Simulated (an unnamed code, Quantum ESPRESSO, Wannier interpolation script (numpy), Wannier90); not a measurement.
# free-standing triangular Ni monolayer, spacing 2.356 A: anisotropy of the anomalous Hall effect

Aim: see how the Hall vector of free-standing triangular Ni monolayer, spacing 2.356 A follows the direction of the moments.

Calculated with the unnamed code; PBE, plane waves, spinors with spin–orbit coupling; Wannier interpolation.

## Step 1: The structure

The cell holds 1 atom: 1 Ni. Cell: a = 2.356 Å, b = 2.356 Å, c = 14.000 Å, α = 90.0°, β = 90.0°, γ = 120.0°. model lattice. Vacuum lies along c.

 

## Step 2: Self-consistent run, the unnamed code

Anomalous and spin Hall currents need spin–orbit coupling here, so the states are spinors from the start. The run fixes the density and the energy scale for the windows of the Wannier step. With the coupling on, the direction of the moments lowers the symmetry and decides which components may be finite. A path through the zone is solved too, as a test for the model.

Starting order: parallel moments, majority spin along (0.00, 0.00, 1.00).

Contents of input.yaml:

```yaml
crystal:
  lattice:
    - [2.356, 0.0, 0.0]
    - [-1.178, 2.040356, 0.0]
    - [0.0, 0.0, 14.0]
  atoms:
    - { symbol: Ni, position: [0.0, 0.0, 0.5], spin: 1.0, spin_axis: [0.0, 0.0, 1.0] }
kpoints:
  mp_grid: { grid: [10, 10, 1] }
  band_path:
    path:
      - [0.0, 0.0, 0.0]
      - [0.4999999863, 1.82e-08, 0.0]
      - [0.3333333242, 0.3333333607, 0.0]
      - [0.0, 0.0, 0.0]
    npoints: 15
scf:
  occupations: { method: fermi_dirac, width: 0.05 }
  n_extra_bands: 10
  max_iter: 120
hamiltonian:
  xc: pbe
  pseudopotentials: { kind: nc_fr }
magnetization:
  noncollinear: true
  spin_orbit: true
basis:
  ecutwfc: 1070.0
output:
  write_bands: true
  eigenvalues: true
checkpoint:
  write: ck
```

Started as:

```
> dft run input.yaml --threads 2 --pin off --max-ram 6144MiB --backend cpu --events-out ev --progress --plain --runs-dir out
```

Numbers of over 12 decimals in the logs are rounded to 6 here.

Log:

```text
Warning: basis.ecutwfc = 1070 eV is below the records' recommended 1333.357926 eV, and the density's cutoff is lower with it unless basis.ecutrho_ratio is high enough to keep the records' density cutoff: compare with a run at a higher cutoff
scf.n_extra_bands = 10 over 18 filled bands (N_el = 18.0): the run solves 28 bands
Engine: dft, aarch64-unknown-linux-gnu
Pseudopotentials: kind: nc_fr
[...]
k-point 0: bands = [... 14 lower, -2.9961, -2.8050, -2.3626, -2.2592, -1.0887, -0.9887, -0.8647, -0.7203, ... 6 higher]
  k-point 1: bands = [... 14 lower, -2.9786, -2.7698, -2.6880, -2.3390, -1.8195, -1.0752, -0.0118, 0.1422, ... 6 higher]
  k-point 2: bands = [... 14 lower, -2.9851, -2.6334, -2.5003, -2.4345, -2.2041, -1.1746, 1.4586, 1.5807, ... 6 higher]
  k-point 13: bands = [... 14 lower, -2.9147, -2.4011, -2.1830, -1.7384, 4.4805, 4.6376, 8.0156, 8.1248, ... 6 higher]
[key lines of the parts left out:]
SCF converged after 16 iterations
Magnetization: |M| = 0.7173 μB,  M = (-0.0000, +0.0000, +0.7173) μB
Free energy (F): -4563.918130 eV
Fermi energy:    -1.513862 eV
```

The job ended after 30 s (2 threads of Arm Neoverse V2, shared host; peak memory 0.66 GiB).

Read from the output:

```
Fermi energy  : -1.514 eV
magnetization : 0.7173 μB
```

The run ends ferromagnetic, in the typed pattern.

The cutoff lies under the one recommended for these potentials, to save time; total energies need not be converged at it.

## Step 3: Wannier functions

The dense sums are done on a tight-binding model made from this coarse mesh. The frozen window covers the Fermi energy, where the model has to be best; the outer window reaches high to give the trial orbitals states to project on.

Trial orbitals: Ni 4s, Ni 4p and Ni 3d (18 spinor functions). The windows are counted from the Fermi energy of the run before: outer to 38.0 eV above it, frozen to 3.0 eV.

input.yaml, the sections that differ from step 2:

```yaml
kpoints:
  mp_grid: { grid: [10, 10, 1] }
checkpoint:
  read: ck
  post_process_only: true
output:
  wannier:
    kmesh: [7, 7, 1]
    projections:
      - { species: Ni, l: s, shell: 4 }
      - { species: Ni, l: p, shell: 4 }
      - { species: Ni, l: d, shell: 3 }
    seedname: w
    disentanglement: { window: [-7.79, 36.49], frozen_window: [-7.79, 1.49] }
# crystal, scf, hamiltonian, magnetization, basis: as in step 2
```

Log:

```text
[...]
Ni: the file doesn't list 4p, so it is added from the neutral free atom
[...]
Crystal: 1 atoms, lattice volume = 67.299 Å³
Basis set: ecut = 1070 eV, 5367 PW (Γ)
Bands: 28, of which v1, the nominal top of the filled ones, is band 18 counted from 1 (17 counted from 0)
Symmetry: 12 space group operations + 12 with time reversal
[...]
k-points: 14 of 100 (time reversal used)
[...]
--- Band table (eV; the first three rows and the last of 14) ---
  k-point 0: bands = [... 14 lower, -2.9961, -2.8050, -2.3626, -2.2592, -1.0887, -0.9887, -0.8647, -0.7203, ... 6 higher]
  k-point 1: bands = [... 14 lower, -2.9786, -2.7698, -2.6880, -2.3390, -1.8195, -1.0752, -0.0118, 0.1422, ... 6 higher]
  k-point 2: bands = [... 14 lower, -2.9851, -2.6334, -2.5003, -2.4345, -2.2041, -1.1746, 1.4586, 1.5807, ... 6 higher]
  k-point 13: bands = [... 14 lower, -2.9147, -2.4011, -2.1830, -1.7384, 4.4805, 4.6376, 8.0156, 8.1248, ... 6 higher]
[key lines of the parts left out:]
Magnetization: |M| = 0.7173 μB,  M = (-0.0000, +0.0000, +0.7173) μB
Free energy (F): -4563.918130 eV
Fermi energy:    -1.513862 eV
```

Elapsed: 87 s, on 2 threads; peak memory 1.3 GiB; 2.8 min of CPU time.

The run wrote the overlaps, projections and energies for the next step.

## Step 4: Sums over the zone

Now the model is summed over the zone. Several meshes show the convergence; the finer ones use the symmetry of the state to skip equivalent points.

A script picks the subspace from the projections, lowers the spread by a short descent, and takes spin and orbital operators from the orthonormalised projections. Pairs of states closer than 0.02 eV are damped in the spin and orbital sums (the key broadening serves the optics alone). Meshes are rounded to multiples of the Wannier mesh, and the results are averaged over the point group, which imposes its zeros and equalities. The tops of the windows are set anew from the energies on the Wannier mesh. The cell holds 14.0 Å along the normal, vacuum included. Logs give S/cm of that cell; tables and results give the sheet's conductance, and components with a current or field along the normal have no meaning. The axis is that of the majority spin, which the programs print as a positive magnetization.

Contents of berry.in:

```
seed = w
model = projections
fermi_energy = -1.51386
temperature = 200
threads = 2
electrons = 10
moments = 0.000 0.000 0.767
meshes = 77 77 1  168 168 1  259 259 1
reduce_mesh = true
outer_window = -7.79 36.30
frozen_window = -7.79 1.49
subspace_iterations = 15
spread_steps = 150
start = atomic
broadening = 0.1
plane = -0.5 -0.5 -0.0  1 0 0  0 1 0
plane_points = 61
node_window = 0.2
node_mesh = 14
tight_binding_limit = true
bands_file = bands.tsv
path = 0 0 0  0.49999999 1.82e-08 0  0.33333332 0.33333336 0  0 0 0
check_window = 1.5
```

Started as:

```
> python berry.py berry.in
```

Log:

```text
Wannier interpolation of Berry-phase quantities

 bands 94, functions 18, k-points 49 (7 7 1), neighbours 8
 states in the outer window: 60 to 85; frozen: 10 to 14
 subspace: Omega_I = 11.8397 A^2 after 15 iterations; least singular value of the projections 7.71e-02; spread descent 150 steps; share on the trial orbitals 0.9542
 total spread 16.0081 A^2
   n      centre (A)                     spread (A^2)
   1    0.0936    0.2225    6.2556     1.1259
   2   -0.3752    0.4729    6.7267     1.3219
   3    0.0930    0.2210    7.7440     1.1240
   4   -0.0193    0.0219    7.8201     1.1967
   5   -0.4062    0.0298    6.9996     1.7253
   6    0.6047    0.0985    6.7556     1.3261
[...]
sums are averaged over 24 operations of the point group (12 with time reversal)
 Fermi level of the model for 10 electrons at 200 K: -1.4952 eV (+19 meV from the typed one)

 bands on the path within 1.5 eV of the Fermi level: miss against the run's own, r.m.s. 25.1 meV, largest 210 meV (531 levels)
 model ready after 4 s

 anomalous Hall conductivity at the Fermi level (S/cm)
   mesh            T = 0: yz          zx          xy    |  T: yz          zx          xy       seconds   points summed
   77   77    1          0.0         0.0       -89.3  |         0.0         0.0       -35.9       1.4      5929
  168  168    1          0.0         0.0       -90.5  |         0.0         0.0       -54.7       0.7      2989
  259  259    1          0.0         0.0       -89.7  |         0.0         0.0       -56.1       1.5      6517
 mesh 77 77 1: spin Hall z:xy x:yz y:zx      52.0       1.5       1.1; orbital     637.0     -97.2    -126.5; Nernst   0.000   0.000  -0.164
 mesh 168 168 1: spin Hall z:xy x:yz y:zx      55.0       1.5       0.6; orbital     617.8     -97.4    -145.0; Nernst   0.000   0.000   0.115
 mesh 259 259 1: spin Hall z:xy x:yz y:zx      53.7       1.5       0.6; orbital     620.8     -97.4    -143.5; Nernst   0.000   0.000   0.110
 without the off-diagonal position elements, mesh 168 168 1, at T:         0.0         0.0       -57.5
 largest part removed by the averaging on the shifted mesh 77 77 1 (noise of model and mesh): ahc 0, shc 69, ohc 319

 at the Fermi level, T = 200 K: states below 10.000, density of states 1.728 /eV a cell
 anomalous Nernst conductivity yz zx xy (A/(m K)):     0.000     0.000     0.110
 plasma energies xx yy zz (eV):    3.638    3.638    0.000
 spin moment of the model (muB):    0.000    0.000    0.804
 orbital moment about the atoms (muB):   0.0000   0.0000   0.0613
 spin Hall conductivity ((hbar/e) S/cm); rows current, columns field
   x         0.0        0.0        0.0
             0.0        0.0        1.5
             0.0       -0.6        0.0
   y         0.0        0.0       -1.5
             0.0        0.0        0.0
             0.6        0.0        0.0
   z         0.0       53.7        0.0
           -53.7        0.0        0.0
             0.0        0.0        0.0
 orbital (atom-centred) Hall conductivity ((hbar/e) S/cm); rows current, columns field
   x         0.0        0.0        0.0
             0.0        0.0      -97.4
             0.0      143.5        0.0
   y         0.0        0.0       97.4
             0.0        0.0        0.0
          -143.5        0.0        0.0
   z         0.0      620.8        0.0
          -620.8        0.0        0.0
             0.0        0.0        0.0
[...]
curvature map on 61 x 61 points: largest |Omega| x y z (A^2)        0.1        0.1      101.5

 touching points of neighbouring bands within 0.2 eV: 0 found (0 s; the search isn't exhaustive)
    k (fractional)              lower band  E-EF (eV)  Chern number

 done after 9 s
```

Wall time 9.7 s (2 threads); peak memory 0.31 GiB; 14 s of CPU time.

The model follows the run's bands within 1.5 eV of the Fermi energy to 25 meV r.m.s. and 210 meV at worst, inside the 50 and 400 meV that were set as limits.

On the meshes from coarse to fine the Hall conductance at 200 K reads -0.130, -0.198 and -0.203 e²/h. The last step changes it by about 2 %.

On the meshes from coarse to fine the spin Hall component z:xy at 200 K reads 0.188, 0.199 and 0.194 (hbar/e) e²/h. The last step changes it by about 2 %, so at the Fermi energy the sum has settled for this model.

T = 200 K, mesh [259, 259, 1]. Anomalous Hall conductivity, xy against shift of the Fermi energy, zero at the neutral filling:

```tsv
shift of the Fermi energy (eV)	anomalous Hall conductivity, xy (e²/h)
-1.50	-1.31
-1.40	-1.36
-1.30	-0.5
-1.20	-0.798
-1.10	-2.03
-1.00	-1.72
-0.90	0.288
-0.80	-0.585
-0.65	-0.506
-0.55	-0.439
-0.45	-0.138
-0.35	0.361
-0.25	1.31
-0.15	0.154
-0.05	-0.009
0.00	-0.203
0.05	0.105
0.15	1.73
0.25	1.13
0.35	1.88
0.45	2.26
0.55	1.06
0.65	0.645
0.80	0.393
0.90	0.274
1.00	0.202
1.10	0.156
1.20	0.125
1.30	0.102
1.40	0.084
1.50	0.07
```

T = 200 K, mesh [259, 259, 1]. The spin Hall conductivity, z:xy by shift of the Fermi energy, zero at the neutral filling:

```tsv
shift of the Fermi energy (eV)	spin Hall conductivity, z:xy ((hbar/e) e²/h)
-1.50	-0.257
-1.40	-0.084
-1.35	-0.127
-1.25	-0.239
-1.20	-0.232
-1.10	-0.103
-1.00	0.262
-0.95	0.481
-0.85	0.694
-0.75	1.15
-0.70	1.14
-0.60	0.781
-0.55	0.6
-0.45	0.445
-0.35	0.536
-0.30	0.856
-0.20	0.458
-0.10	0.269
-0.05	0.253
0.00	0.194
0.05	0.008
0.10	-0.39
0.20	0.232
0.30	0.692
0.35	0.95
0.45	1.16
0.55	0.593
0.60	0.459
0.70	0.331
0.75	0.284
0.85	0.214
0.95	0.168
1.00	0.151
1.10	0.126
1.20	0.108
1.25	0.101
1.35	0.089
1.40	0.084
1.50	0.076
```

## Step 5: Self-consistent run, the unnamed code

The moments are set along another axis, and the chain is run anew.

Starting order: parallel moments, majority spin along (1.00, 0.00, 0.00).

input.yaml, the sections that differ from step 3:

```yaml
crystal:
  lattice:
    - [2.356, 0.0, 0.0]
    - [-1.178, 2.040356, 0.0]
    - [0.0, 0.0, 14.0]
  atoms:
    - { symbol: Ni, position: [0.0, 0.0, 0.5], spin: 1.0, spin_axis: [1.0, 0.0, 0.0] }
kpoints:
  mp_grid: { grid: [10, 10, 1] }
  band_path:
    path:
      - [0.0, 0.0, 0.0]
      - [0.4999999863, 1.82e-08, 0.0]
      - [0.3333333242, 0.3333333607, 0.0]
      - [0.0, 0.0, 0.0]
    npoints: 15
output:
  write_bands: true
  eigenvalues: true
checkpoint:
  write: ck
# scf, hamiltonian, magnetization, basis: as in step 3
```

Started as:

```
> dft run input.yaml --threads 2 --pin off --max-ram 6144MiB --backend cpu --events-out ev --progress --plain --runs-dir out
```

Log:

```text
[...]
Crystal: 1 atoms, lattice volume = 67.299 Å³
Basis set: ecut = 1070 eV, 5367 PW (Γ)
Bands: 28, of which v1, the nominal top of the filled ones, is band 18 counted from 1 (17 counted from 0)
Symmetry: 4 space group operations + 4 with time reversal
[...]
k-points: 31 of 100
Projection manifold: j_resolved (fully-relativistic pseudo-atomic orbitals)
[...]
k-point 0: bands = [... 14 lower, -2.8827, -2.8807, -2.3121, -2.3096, -1.0369, -1.0342, -0.8643, -0.7208, ... 6 higher]
  k-point 1: bands = [... 14 lower, -2.9546, -2.7802, -2.6898, -2.3475, -1.8145, -1.0731, -0.0117, 0.1421, ... 6 higher]
  k-point 2: bands = [... 14 lower, -2.9717, -2.6679, -2.4874, -2.4133, -2.2077, -1.1719, 1.4585, 1.5810, ... 6 higher]
  k-point 30: bands = [... 14 lower, -2.8993, -2.2584, -1.9175, -1.7478, 1.5175, 1.7803, 7.0739, 7.0841, ... 6 higher]
[key lines of the parts left out:]
SCF converged after 16 iterations
Magnetization: |M| = 0.7235 μB,  M = (+0.7235, +0.0000, -0.0000) μB
Free energy (F): -4563.918757 eV
Fermi energy:    -1.509021 eV
```

Wall time 43 s (2 threads); peak memory 0.76 GiB.

Numbers from this step:

```yaml
fermi_energy: -1.509 eV
magnetization: 0.7235 μB
```

The run ends ferromagnetic, in the typed pattern.

(Continued in part 2 of 2.)

[Logs and program files are shortened in this print: banners, set-up blocks, solver, clock and traceback lines can be left out without a mark of their own.]

[Logs are printed without paths, hosts, clocks, repeated set-up lines and the standing remarks that a program may print on its own settings, such as how far it seeks lower states.]

[Hosts, paths, dates, database ids (printed as entryN), source tags and the programs' standing remarks are cut or masked in the printed files.]

[Where a cell is said to come from a database of computed structures, the database is the Materials Project.]

[Lattice constants of own cells that a recipe calls measured were typed without a cited source.]

[This study's Quantum ESPRESSO runs used version 7.5.]
